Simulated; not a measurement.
# The gap of SnH5CN2Cl3 (CH(NH2)2SnCl3): a ladder of methods and an error budget, part 2 of 2

Wanted: the gap of SnH5CN2Cl3 (CH(NH2)2SnCl3) by functionals, hybrids and G0W0, carried to the basis limit, with what remains uncertain.

Density functionals, hybrids, G0W0, plane waves, PAW. Known limits of the many-body steps: not at the basis limit; no spin-orbit coupling.

So far. Step 4 (HSE06): The gap stands +0.72 eV against PBE. Step 5 (G0W0, 4×4×4 mesh, 204 empty bands, screening to 60 eV): The gap on the mesh goes from 2.35 eV to 3.68 eV, a correction of +1.33 eV. Between the two edge states, bare exchange in place of the xc potential would open the gap by 5.63 eV, and correlation takes back 4.29 eV.

The structure was built from a prototype and need not be the compound's stable phase.

In doubt: masses and optical values from hybrid runs of this build are listed as unsure (step 7), which bears on the screening that GW takes from such a start.

## 6. G0W0, 4×4×4 mesh, 807 empty bands, screening to 150 eV

Level of this step: G0W0 on PBE, plane waves, PAW.

Another rung: the empty bands reach about as high as the screening cutoff, so the two stay in balance.

Input file input.yaml:

```yaml
crystal:
  lattice:
    - [5.7534106094, 0.0565224382, 0.5406424778]
    - [0.0565224382, 5.90242698, -0.0568665485]
    - [0.5406424778, -0.0568665485, 5.7531585966]
  atoms:
    - { symbol: C, position: [-0.0191334501, 0.9431655685, 0.0184933553] }
    - { symbol: H, position: [-0.0739214706, 0.7735878585, 0.0726635793] }
    - { symbol: "N", position: [0.8811961059, 0.0386980002, 0.8576262367] }
    - { symbol: "N", position: [0.1416099037, 0.0379622342, 0.1189826655] }
    - { symbol: H, position: [0.7609904345, 0.9535642949, -0.2176228289] }
    - { symbol: H, position: [0.2163219181, 0.9521680437, 0.2390893465] }
    - { symbol: H, position: [0.9293553354, 0.1943144251, 0.7901437977] }
    - { symbol: H, position: [0.2096843313, 0.1934640174, 1.071221361] }
    - { symbol: Sn, position: [0.4858416495, 0.492158811, 0.5139655596] }
    - { symbol: Cl, position: [0.4401893673, 0.5023865847, -0.0302046197] }
    - { symbol: Cl, position: [0.4967408958, -0.068976636, 0.5034459874] }
    - { symbol: Cl, position: [0.0299730751, 0.5030263699, 0.5592068357] }
kpoints:
  mp_grid: { grid: [4, 4, 4] }
hamiltonian:
  xc: pbe
scf:
  occupations: { method: fixed }
gw:
  n_empty_bands: 807
  ecut_chi: 150.0
  qp_bands: [v4, c4]
  qp_kpoints: band_edges
  screening: { model: contour_deformation }
```

Started as:

```sh
dft run input.yaml --threads 3 --pin off --max-ram 92160MiB --backend cuda --events-out ev --progress --plain --runs-dir out --devices 1 --max-vram 13GiB  # rebuilt from the run's record
```

Numbers of over 12 decimals in the logs are rounded to 6 here.

The log of the run:

```text
GPUs: using 1 of 1 available (devices: 1).
[...]
GPU FFT provider: cuFFT
GPU libraries: cuBLAS 13.8.2, cuFFT 12.4.0, cuSOLVER 12.3.4
Crystal: 12 atoms, lattice volume = 193.606 Å³
Basis set: ecut = 420 eV, 3787 PW (Γ)
Bands: 39, of which v1, the nominal top of the filled ones, is band 27 counted from 1 (26 counted from 0)
Symmetry: 1 space group operations
[...]
k-points: 36 of 64 (time reversal used)
[...]
GPU buffer pool allocated for 64000 grid points (all kernels)
[...]
SCF iter   1: F=—  HF=-10367.778668 eV  |F-HF|=—  |Δ(HF+E_count)|=         —  Δρ=3.29e-3  dr2=3.51e-2  ethr=1.77e-3  ⟨swp⟩=4.9  Hψ=5321  notcnv=0  defer=357
[...]
SCF iter   8: F=-10367.765364 eV  HF=-10367.765364 eV  |F-HF|=2.24e-8  |Δ(HF+E_count)|=   2.71e-8  Δρ=4.82e-6  dr2=4.59e-8  ethr=1.85e-10  ⟨swp⟩=4.0  Hψ=3615  notcnv=0
SCF 1 converged in 8 iterations: F = -10367.765364 eV  dr2 = 4.59e-8
[...]
G₀W₀ screening: q 1/36
[... further progress lines ...]
SCF converged after 8 iterations
Free energy (F): -10367.765364 eV
[...]
Internal energy: -10367.765364 eV  (E = F + TS)
E sigma→0 (E₀):  -10367.765364 eV
Fermi energy:    2.239796 eV
[...]
--- Band table (eV; the first three rows and the last of 36) ---
  k-point 0: bands = [... 23 lower, 0.0886, 0.1676, 0.2011, 0.6091, 5.6107, 6.7033, 7.3982, 7.7759, ... 8 higher]
  k-point 1: bands = [... 23 lower, 0.0609, 0.1774, 0.2858, 0.7394, 5.6037, 6.3228, 7.1573, 7.4650, ... 8 higher]
  k-point 2: bands = [... 23 lower, 0.0861, 0.2000, 0.3697, 1.0746, 5.3397, 5.5913, 7.1360, 7.5074, ... 8 higher]
  k-point 35: bands = [... 23 lower, 0.2964, 0.4013, 0.4835, 2.2398, 4.5909, 4.8205, 5.1614, 5.5900, ... 8 higher]
[...]
valence top: of the k-points left out ik 22 came nearest to being solved in a further pass, in band 27 (counted from 1, as in the quasiparticle table): it holds the edge there only if its correction is more favourable than any solved in that band by at least 1.299 eV; those differ by 0.279 eV
    conduction bottom: of the k-points left out ik 4 came nearest to being solved in a further pass, in band 28 (counted from 1, as in the quasiparticle table): it holds the edge there only if its correction is more favourable than any solved in that band by at least 1.070 eV; those differ by 1.060 eV
[...]
0    24      0.0886   -20.5808     3.0116   -16.1882  0.7407    -1.3473    -1.2924  root
     0    25      0.1676   -20.5706     3.0669   -16.0894  0.7408    -1.3040    -1.2467  root
     0    26      0.2011   -20.5897     3.0549   -16.1269  0.7416    -1.2635    -1.2068  root
     0    27      0.6091   -20.1605     2.6189   -16.2355  0.7447    -0.7446    -0.6970  root
     0    28      5.6107    -8.8618    -4.0990   -14.4918  0.7863     7.1866     7.1417  root
     0    29      6.7033    -5.0618    -3.5958    -9.2372  0.8180     7.2884     7.2829  root
     0    30      7.3982    -7.8052    -4.1071   -12.5216  0.7625     8.0189     8.0074  root
     0    31      7.7759    -9.1217    -4.4103   -14.2093  0.7440     8.4720     8.4532  root
     1    24      0.0609   -20.5370     3.0218   -16.1208  0.7419    -1.3886    -1.3334  root
     1    25      0.1774   -20.5748     3.0217   -16.1574  0.7417    -1.2737    -1.2182  root
     1    26      0.2858   -20.7687     2.9434   -16.4198  0.7483    -1.1711    -1.1198  root
     1    27      0.7394   -19.6523     2.2654   -16.1383  0.7498    -0.5503    -0.5092  root
     1    28      5.6037    -8.9472    -4.1000   -14.5804  0.7858     7.1819     7.1369  root
     1    29      6.3228    -8.1732    -3.7657   -12.5093  0.7825     6.9003     6.8932  root
     1    30      7.1573    -6.1500    -3.8221   -10.5955  0.7966     7.7884     7.7806  root
     1    31      7.4650    -8.0730    -4.1763   -12.8865  0.7617     8.1156     8.1021  root
     2    24      0.0861   -20.5840     3.0186   -16.1692  0.7424    -1.3649    -1.3102  root
     2    25      0.2000   -20.5099     3.0301   -16.0882  0.7407    -1.2476    -1.1917  root
     2    26      0.3697   -20.9265     2.8718   -16.6630  0.7521    -1.0694    -1.0220  root
     2    27      1.0746   -18.9923     1.6247   -16.2318  0.7597    -0.0901    -0.0611  root
     2    28      5.3397    -8.4173    -3.5751   -12.5361  0.7915     5.8883     5.8833  root
     2    29      5.5913    -8.9923    -4.0912   -14.6119  0.7857     7.1643     7.1197  root
     2    30      7.1360    -7.5797    -4.0157   -12.1982  0.7696     7.7480     7.7388  root
     2    31      7.5074    -8.5632    -4.2243   -13.4431  0.7590     8.1777     8.1629  root
[...]
35    24      0.2964   -20.7488     2.9724   -16.3846  0.7446    -1.1476    -1.0954  root
    35    25      0.4013   -20.8217     3.0135   -16.4005  0.7434    -1.0605    -1.0064  root
    35    26      0.4835   -20.7493     2.9463   -16.4262  0.7437    -0.9447    -0.8933  root
    35    27      2.2398   -17.4532     0.7169   -15.7089  0.7777     1.1960     1.2125  root
    35    28      4.5909    -7.3228    -3.3987   -11.2043  0.8009     5.0771     5.0736  root
    35    29      4.8205    -7.9800    -3.4454   -11.9074  0.7977     5.3060     5.3025  root
    35    30      5.1614    -8.6314    -3.5768   -12.7963  0.7981     5.7549     5.7495  root
    35    31      5.5900    -8.9196    -4.0872   -14.4871  0.7860     7.1121     7.0702  root
```

Wall time 5.7 min (1 × NVIDIA H100 80GB HBM3 (shared by 6 runs) with 3 threads of AMD EPYC 7R13 (Zen 3), shared host); peak memory 6.8 GiB.

This step gave:

```yaml
bands_summed: 834
rpa_eps_infinity_on_this_mesh_eigenvalues: 3.062, 3.550, 3.820
plane_waves_in_the_screening_matrix: 803
q_points_in_the_mesh: 64
g0w0_gap_on_the_mesh: 3.861 eV
k_of_the_valence_top: -0.5, -0.5, -0.5
k_of_the_conduction_bottom: -0.5, -0.5, -0.5
starting_gap_on_the_mesh: 2.351 eV
z_at_the_valence_top: 0.7777
z_at_the_conduction_bottom: 0.8009
least_direct_g0w0_gap_on_the_computed_points: 3.861 eV
```

Against the run with 4×4×4 mesh, 204 empty bands, screening to 60 eV, the gap moves by +0.18 eV.

Limits: finite bands, cutoff and mesh; no spin-orbit coupling. v1 is the top filled band, c1 the lowest empty one. Levels before and after the correction, in eV, zero at the valence-band top of each column:

|  | conduction bottom | valence top |
| --- | --- | --- |
| Kohn-Sham | 2.35 | 0.00 |
| G0W0 | 3.86 | 0.00 |

|  | level | occupation | energy (eV) |
| --- | --- | --- | --- |
| Kohn-Sham | (-0.5 -0.5 -0.5) v4 | 2 | -1.943 |
| Kohn-Sham | (-0.5 -0.5 -0.5) v3 | 2 | -1.839 |
| Kohn-Sham | (-0.5 -0.5 -0.5) v2 | 2 | -1.756 |
| Kohn-Sham | (-0.5 -0.5 -0.5) v1 | 2 | 0.000 |
| Kohn-Sham | (-0.5 -0.5 -0.5) c1 | 0 | 2.351 |
| Kohn-Sham | (-0.5 -0.5 -0.5) c2 | 0 | 2.581 |
| Kohn-Sham | (-0.5 -0.5 -0.5) c3 | 0 | 2.922 |
| Kohn-Sham | (-0.5 -0.5 -0.5) c4 | 0 | 3.350 |
| G0W0 | (-0.5 -0.5 -0.5) v4 | 2 | -2.308 |
| G0W0 | (-0.5 -0.5 -0.5) v3 | 2 | -2.219 |
| G0W0 | (-0.5 -0.5 -0.5) v2 | 2 | -2.106 |
| G0W0 | (-0.5 -0.5 -0.5) v1 | 2 | 0.000 |
| G0W0 | (-0.5 -0.5 -0.5) c1 | 0 | 3.861 |
| G0W0 | (-0.5 -0.5 -0.5) c2 | 0 | 4.090 |
| G0W0 | (-0.5 -0.5 -0.5) c3 | 0 | 4.537 |
| G0W0 | (-0.5 -0.5 -0.5) c4 | 0 | 5.858 |

The parts of the quasiparticle energy at the two band edges (eV; QP = start + Σx + Σc − Vxc):

| run | edge | start | Σx | Σc | Vxc | Z | QP |
| --- | --- | --- | --- | --- | --- | --- | --- |
| 231 bands | valence top | 2.24 | -17.45 | 1.18 | -15.71 | 0.78 | 1.67 |
| 231 bands | conduction bottom | 4.59 | -7.32 | -3.12 | -11.20 | 0.80 | 5.35 |
| 834 bands | valence top | 2.24 | -17.45 | 0.72 | -15.71 | 0.78 | 1.21 |
| 834 bands | conduction bottom | 4.59 | -7.32 | -3.40 | -11.20 | 0.80 | 5.07 |

## 7. G0W0@HSE06, 4×4×4 mesh, 375 empty bands, screening to 90 eV

The same correction from a different start measures what one shot leaves open. Bands and cutoff are not those of the step before, so part of the change comes from them.

This step: G0W0 on HSE06, plane waves, PAW.

Edit input.yaml of step 6 so:

```diff
@@ -21,3 +21,3 @@
 hamiltonian:
-  xc: pbe
+  xc: hse06
 scf:
@@ -25,4 +25,4 @@
 gw:
-  n_empty_bands: 807
-  ecut_chi: 150.0
+  n_empty_bands: 375
+  ecut_chi: 90
   qp_bands: [v4, c4]
```

The log of the run:

```text
GPUs: using 1 of 1 available (devices: 1).
[...]
GPU FFT provider: cuFFT
GPU libraries: cuBLAS 13.8.2, cuFFT 12.4.0, cuSOLVER 12.3.4
Crystal: 12 atoms, lattice volume = 193.606 Å³
Basis set: ecut = 420 eV, 3787 PW (Γ)
Bands: 39, of which v1, the nominal top of the filled ones, is band 27 counted from 1 (26 counted from 0)
Symmetry: 1 space group operations
[...]
k-points: 36 of 64 (time reversal used)
[...]
0    30      7.8664    -7.3122    -3.6069   -11.5007  0.8035     8.4546     8.4480  root
     0    31      8.3090    -8.6854    -3.8399   -13.1904  0.7875     8.9840     8.9739  root
[...]
35    28      4.8700    -6.9964    -3.0921   -10.6174  0.8302     5.4017     5.3988  root
    35    29      5.1061    -7.6247    -3.1374   -11.3184  0.8274     5.6658     5.6624  root
    35    30      5.5095    -8.2527    -3.2201   -12.0886  0.8288     6.1295     6.1253  root
    35    31      6.2088    -8.4229    -3.5085   -13.3200  0.8235     7.6205     7.5973  root
[key lines of the parts left out:]
Free energy (F): -10373.749021 eV
Fermi energy:    1.799038 eV
```

Run time: 4.1 min. Hardware: 1 × NVIDIA H100 80GB HBM3 (shared by 6 runs) with 3 threads; peak memory 3.5 GiB; 6.4 min of CPU time.

Numbers from this step:

- bands summed: 402
- RPA ε∞ on this mesh (eigenvalues): 2.644, 2.980, 3.196
- plane waves in the screening matrix: 391
- G0W0 gap on the mesh: 4.182 eV
- k of the valence top: -0.5, -0.5, -0.5
- k of the conduction bottom: -0.5, -0.5, -0.5
- starting gap on the mesh: 3.071 eV
- least direct G0W0 gap on the computed points: 4.182 eV

Against the run with 4×4×4 mesh, 807 empty bands, screening to 150 eV on PBE, the gap moves by +0.32 eV, while the start moved by +0.72 eV.

## 8. The ladder

Times are wall times on 1 × NVIDIA H100 80GB HBM3 (shared by 6 runs) with 3 threads of AMD EPYC 7R13 (Zen 3), shared host, good to a factor of about two. G0W0 rows are gaps on the mesh, lowered by the amount that the mesh misses the start's edges, a rough step that assumes the same correction there.

| level | gap (eV) | least direct gap (eV) | time |
| --- | --- | --- | --- |
| PBE | 2.35 | 2.35 | 9.9 s |
| PBE+SOC | 2.24 | 2.24 | 9.4 s |
| HSE06 | 3.07 | 3.07 | 46 s |
| G0W0@PBE (204 empty bands) | 3.68 | - | 76 s |
| G0W0@PBE (807 empty bands) | 3.86 | - | 5.7 min |
| G0W0@HSE06 (375 empty bands) | 4.18 | - | 4.1 min |

## 9. Adding up the best estimate

| term | eV | running total (eV) |
| --- | --- | --- |
| G0W0 on the mesh, top rung | 3.861 | 3.861 |
| to the limit, by a line in one over the bands through the two top rungs | +0.068 | 3.930 |
| spin-orbit change, from PBE | −0.111 | 3.819 |

## 10. Outcome

```json
{
 "PBE gap": "2.35 eV, direct",
 "HSE06": "3.07 eV",
 "G0W0, top rung on the mesh": "3.86 eV",
 "best estimate, G0W0@PBE with spin-orbit change": "3.82 eV",
 "GW settings of the top rung": "4×4×4 mesh, 807 empty bands, screening to 150 eV",
 "known limits": "one-shot GW, static lattice; one k mesh, untested"
}
```

In words: The best estimate for G0W0@PBE is 3.82 eV, direct on the mesh, against 2.24 eV at the start (both with spin-orbit coupling). The limit rests on the two highest rungs, unchecked by another pair. Among the functionals HSE06 comes nearest: −0.86 eV from the estimate without its spin-orbit term (3.93 eV). All runs took 12 min, 91 % of it in G0W0.

[Paths, hosts, dates, memory and timing lines, banners, echoed tables and standing remarks are left out of the program output.]

[Logs are printed without paths, hosts, clocks, repeated set-up lines and the standing remarks that a program may print on its own settings, such as how far it seeks lower states.]

[Runs of the session that timed out or met a known fault of the program may be left out.]

[Cells called generated may have been cut or substituted from an entry of the Crystallography Open Database or the Materials Project.]

[Hosts, paths, dates, database ids (printed as entryN), source tags and the programs' standing remarks are cut or masked in the printed files.]
